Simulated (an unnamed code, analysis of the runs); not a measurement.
# Scatterers in a linear Pt chain, part 6 of 6

Which defect blocks the current most, and in which spin?

unnamed code; DFT PBEsol, plane waves, PAW; relaxation of a chain's period (the session's first sound run).

So far, transmission at the energy nearest the Fermi level, one spin: step 5 (transmission between the leads, 13 atoms) 1.72; step 8 (transmission between the leads, 13 atoms (run 2)) 2.02; step 11 (transmission, 14 atoms) 1.80.

### 12. Landauer integrals, 14 atoms

This step: Landauer integrals over the computed T(E), interpolated linearly between its energies (analysis of the runs above).

This step gave:

```yaml
conductance_at_300_k_interpolated_from_t_e: 1.803 G₀
thermopower_at_300_k: 9.258 μV/K
lorenz_number_over_l0: 1.017
```

T(E) held rigid; rough near sharp steps of T(E). Conductance at 300 K against shift of the leads' level:

shift of the leads' level (eV), conductance at 300 K (G₀) and a bar from the least value:
```
    -1.65       2.16 #############
    -1.55       2.64 #################
    -1.45       2.75 #################
    -1.40       2.74 #################
    -1.30       3.10 ####################
    -1.20       3.44 #######################
    -1.10       4.24 #############################
    -1.05       4.36 ##############################
    -0.95       4.15 ############################
    -0.85       3.39 ######################
    -0.75       2.98 ###################
    -0.65       2.72 #################
    -0.60       2.43 ###############
    -0.50       1.84 ##########
    -0.40       1.96 ###########
    -0.30       2.11 ############
    -0.20       2.19 #############
    -0.15       2.18 #############
    -0.05       1.94 ###########
     0.05       1.71 #########
     0.15       1.58 ########
     0.20       1.52 ########
     0.30       1.33 ######
     0.40       1.03 ####
     0.50       0.80 ##
     0.60       0.67 #
     0.65       0.63 #
     0.75       0.58 
     0.85       0.56 
     0.95       0.54 
     1.05       0.57 
     1.10       0.62 #
     1.20       0.70 #
     1.30       0.73 #
     1.40       0.72 #
     1.45       0.70 #
     1.55       0.66 #
     1.65       0.61 #
```

T(E) held rigid; rough near sharp steps of T(E). Table of thermopower at 300 K by shift of the leads' level:

shift of the leads' level (eV), thermopower at 300 K (μV/K) and a bar from the least value:
```
    -1.65       -7.0 ##########
    -1.55       -9.3 #########
    -1.45        1.1 ################
    -1.40       -4.2 ############
    -1.30       -4.7 ############
    -1.20      -22.0 
    -1.10       -6.3 ###########
    -1.05       -2.1 ##############
    -0.95       10.2 #######################
    -0.85       14.1 #########################
    -0.75        6.3 ####################
    -0.65       11.6 #######################
    -0.60       20.2 #############################
    -0.50        8.9 ######################
    -0.40       -9.3 #########
    -0.30       -2.3 ##############
    -0.20       -1.5 ##############
    -0.15        3.6 ##################
    -0.05       10.6 #######################
     0.05        7.2 ####################
     0.15        5.5 ###################
     0.20        6.8 ####################
     0.30       13.8 #########################
     0.40       20.9 ##############################
     0.50       15.5 ##########################
     0.60       10.3 #######################
     0.65        7.8 #####################
     0.75        4.0 ##################
     0.85        2.5 #################
     0.95        1.5 ################
     1.05      -10.4 ########
     1.10      -11.4 #######
     1.20       -5.4 ############
     1.30       -0.8 ###############
     1.40        2.3 #################
     1.45        3.4 ##################
     1.55        5.1 ###################
     1.65        6.2 ####################
```

The two levels move by half the bias each and T(E) is held rigid. Current from the zero-bias T(E) against bias:

| bias (V) | current from the zero-bias T(E) (μA) |
| --- | --- |
| 0.000 | 0 |
| 0.100 | 14.0 |
| 0.200 | 28.3 |
| 0.300 | 42.8 |
| 0.400 | 57.3 |
| 0.500 | 71.4 |
| 0.600 | 85.0 |
| 0.700 | 98.0 |
| 0.800 | 110 |
| 0.900 | 121 |
| 1.000 | 131 |
| 1.100 | 142 |
| 1.200 | 153 |
| 1.300 | 166 |
| 1.400 | 179 |
| 1.500 | 193 |
| 1.600 | 207 |
| 1.700 | 221 |
| 1.800 | 237 |
| 1.900 | 255 |
| 2.000 | 274 |

The thermopower is 9.26 μV/K. The Lorenz ratio is 1.02, where the Wiedemann-Franz law gives 1. Moving the level by up to 0.1 eV either way gives 5.7 to 11 μV/K.

### 13. A varied input

This step: DFT PBEsol, plane waves, PAW; transmission of a junction in a chain; changed: kpoints.mp_grid.shift = [0.0, 0.0, 0.5], basis.ecutwfc = "300 eV", scf.initial_density.chi_scale = 0.0 (unnamed code).

System of this step: linear Pt chain, two Pt replaced by Sb, 3 periods apart. The cell holds 13 atoms: 11 Pt and 2 Sb. Cell: a = 7.500 Å, b = 7.500 Å, c = 30.290 Å, α = 90.0°, β = 90.0°, γ = 90.0°. Regions: held atoms, 8 atoms (8 Pt); free atoms, 5 atoms (3 Pt and 2 Sb). Vacuum lies along a and b. The structure's axis is c.

The atoms of the transmission run (two Pt replaced by Sb, 3 periods apart) are kept and the input is varied, to see whether the result depends on it. The ELF is not written this time.

Contents of input.yaml:

```yaml
crystal:
  lattice:
    - [7.5, 0.0, 0.0]
    - [0.0, 7.5, 0.0]
    - [0.0, 0.0, 30.2897164377]
  atoms:
    - { symbol: Pt, position: [0.5, 0.5, 0.0] }
    - { symbol: Pt, position: [0.5, 0.5, 0.076648803] }
    - { symbol: Pt, position: [0.5, 0.5, 0.153297605] }
    - { symbol: Pt, position: [0.5, 0.5, 0.229946408] }
    - { symbol: Pt, position: [0.5, 0.5, 0.3066486461] }
    - { symbol: Sb, position: [0.5, 0.5, 0.3837185183] }
    - { symbol: Pt, position: [0.5, 0.5, 0.4606382812] }
    - { symbol: Pt, position: [0.5, 0.5, 0.5394071247] }
    - { symbol: Sb, position: [0.5, 0.5, 0.6163289069] }
    - { symbol: Pt, position: [0.5, 0.5, 0.69340479] }
    - { symbol: Pt, position: [0.5, 0.5, 0.770053592] }
    - { symbol: Pt, position: [0.5, 0.5, 0.846702395] }
    - { symbol: Pt, position: [0.5, 0.5, 0.923351197] }
kpoints:
  mp_grid: { grid: [1, 1, 4], shift: [0.0, 0.0, 0.5] }
scf:
  occupations: { method: fermi_dirac, width: 0.05 }
  initial_density: { chi_scale: 0.0 }
hamiltonian:
  xc: pbesol
output:
  transmission:
    e_range: [-2, 2]
    de: 0.035
    kmesh: [1, 1]
    reduced_basis: true
    leads: [[12, 0]]
  dos: { projected: true, e_range: [-4, 3] }
  write_potential: true
  write_density: true
  volumetric_format: npy
basis:
  ecutwfc: "300 eV"
```

On the command line:

```
> dft run input.yaml --threads 4 --pin off --max-ram 8192MiB --backend cpu --events-out ev --progress --plain --runs-dir out
```

Numbers of over 12 decimals in the logs are rounded to 6 here.

Log:

```text
Warning: basis.ecutwfc = 300 eV is below the records' recommended 420 eV, and the density's cutoff is lower with it unless basis.ecutrho_ratio is high enough to keep the records' density cutoff: compare with a run at a higher cutoff
[...]
Crystal: 13 atoms, lattice volume = 1703.797 Å³
Basis set: ecut = 300 eV, 20153 PW (Γ)
Bands: 137, of which v1, the nominal top of the filled ones, is band 114 counted from 1 (113 counted from 0)
Symmetry: 8 space group operations
[...]
k-points: 2 of 4 (time reversal used)
[...]
SCF iter   1: F=—  HF=-149004.922687 eV  |F-HF|=—  |Δ(HF+E_count)|=         —  Δρ=3.08e-2  dr2=1.98e1  ethr=3.10e-3  ⟨swp⟩=8.0  Hψ=1150  notcnv=0  defer=1
[...]
SCF iter  15: F=-149001.227976 eV  HF=-149001.227976 eV  |F-HF|=1.69e-9  |Δ(HF+E_count)|=   1.82e-8  Δρ=5.69e-7  dr2=1.73e-8  ethr=4.39e-11  ⟨swp⟩=11.5  Hψ=789  notcnv=0
SCF 1 converged in 15 iterations: F = -149001.227976 eV  dr2 = 1.73e-8
[...]
transmission: 33 of 198 steps passed
transmission: 66 of 198 steps passed
[...]
transmission: 198 of 198 steps passed
[...]
SCF converged after 15 iterations
Free energy (F): -149001.227976 eV
[...]
Internal energy: -149001.066570 eV  (E = F + TS)
E sigma→0 (E₀):  -149001.147273 eV
Entropy (-TS):   -0.161406 eV (-12.416 meV/atom)
Fermi energy:    -2.618886 eV
[...]
--- Band table (eV) ---
  k-point 0: bands = [... 110 lower, -2.9795, -2.8461, -2.8461, -2.8227, -2.5831, -2.3415, -2.0668, -2.0628, ... 19 higher]
  k-point 1: bands = [... 110 lower, -2.9597, -2.7203, -2.6686, -2.6686, -2.5838, -2.4473, -2.3234, -2.2393, ... 19 higher]
--- Transmission ---
  basis      : 349 plane waves across, 33 finite elements along
  points     : 1, standing for a mesh of 1 x 1
[...]
filled         : 44.9 meV over the level at which it is neutral
    channels       : 4.000000e0 a spin
[...]
junction   : crystal 0 to crystal 0, 0.46 to 28.43 Å
    transmission   : 1.716647e0 a spin
[...]
conductance    : 2.3660e14 S/m² at 300 K (2.3663e14 on every other energy)
[...]
resistance     : 2.4117e-3 Ω µm² beyond half of each lead's own
```

Wall time 40 s (4 threads of Arm Neoverse V2, shared host); peak memory 1.6 GiB.

Residual by cycle:

cycle, log10 residual and a bar from the least value:
```
        1        1.3 ##############################
        2        1.4 ##############################
        4        0.1 ##########################
        5       -0.4 ########################
        6       -2.0 ###################
        7       -2.3 ##################
        9       -3.9 #############
       10       -4.4 ###########
       11       -4.9 #########
       12       -5.2 ########
       14       -6.6 ####
       15       -7.8
```

The run finished with changed settings (kpoints.mp_grid.shift = [0.0, 0.0, 0.5], basis.ecutwfc = "300 eV" and scf.initial_density.chi_scale = 0.0); it serves as a test.

### 14. Outcome

```yaml
conductance_of_the_perfect_wire: 4.00 G₀
conductance_two_pt_replaced_by_sb_3_periods_apart: 1.72 G₀
thermopower_two_pt_replaced_by_sb_3_periods_apart: -2.45 μV/K
conductance_one_pt_replaced_by_ge: 2.02 G₀
thermopower_one_pt_replaced_by_ge: -1.93 μV/K
conductance_li_placed_at_the_side_bridge_site: 1.80 G₀
thermopower_li_placed_at_the_side_bridge_site: 9.26 μV/K
```

The lowest conductance comes with two Pt replaced by Sb, 3 periods apart (1.72 G₀) and the highest with one Pt replaced by Ge (2.02 G₀). With two Pt replaced by Sb, 3 periods apart, 43 % of the conductance of that run's own lead (4.00 G₀) is left. With one Pt replaced by Ge, 51 % of the conductance of that run's own lead (4.00 G₀) is left. With Li placed at the side, bridge site, 45 % of the conductance of that run's own lead (4.00 G₀) is left. Transport is coherent and elastic here: the atoms are frozen, so scattering by vibrations plays no part. With Li placed at the side, bridge site several atoms of the wire itself moved far in the relaxation, so the changed stretch between the held leads may scatter as well as the defect. Adsorbates are named by the site where they were placed; the distances after each relaxation show where they ended. The free region is short: held atoms still bear up to 1.4 eV/Å after a relaxation. Spin-orbit coupling is left out, which matters for the bands of heavy atoms. In 4 runs the program finds the step of the lead's Hamiltonian too large, so longer leads may change the transmission. One term of the program's error estimate for a conductance, of a junction or of the perfect wire, reaches 21 % in this session. A junction with open d shells ran without spin, and none was tried there; atoms at the junction may want a moment. A cell with an odd number of electrons ran without spin; a level of the scatterer near the Fermi level could split if spin were allowed. The program marked the mesh across the current as unconverged: one point across may be too few, as where atoms come near their images or a face has no vacuum. The lead's cell of one atom keeps the chain straight and evenly spaced; a zigzag or dimerised form may lie lower.

[Logs are printed without paths, hosts, clocks, repeated set-up lines and the standing remarks that a program may print on its own settings, such as how far it seeks lower states.]

[Hosts, paths, dates, database ids (printed as entryN), source tags and the programs' standing remarks are cut or masked in the printed files.]
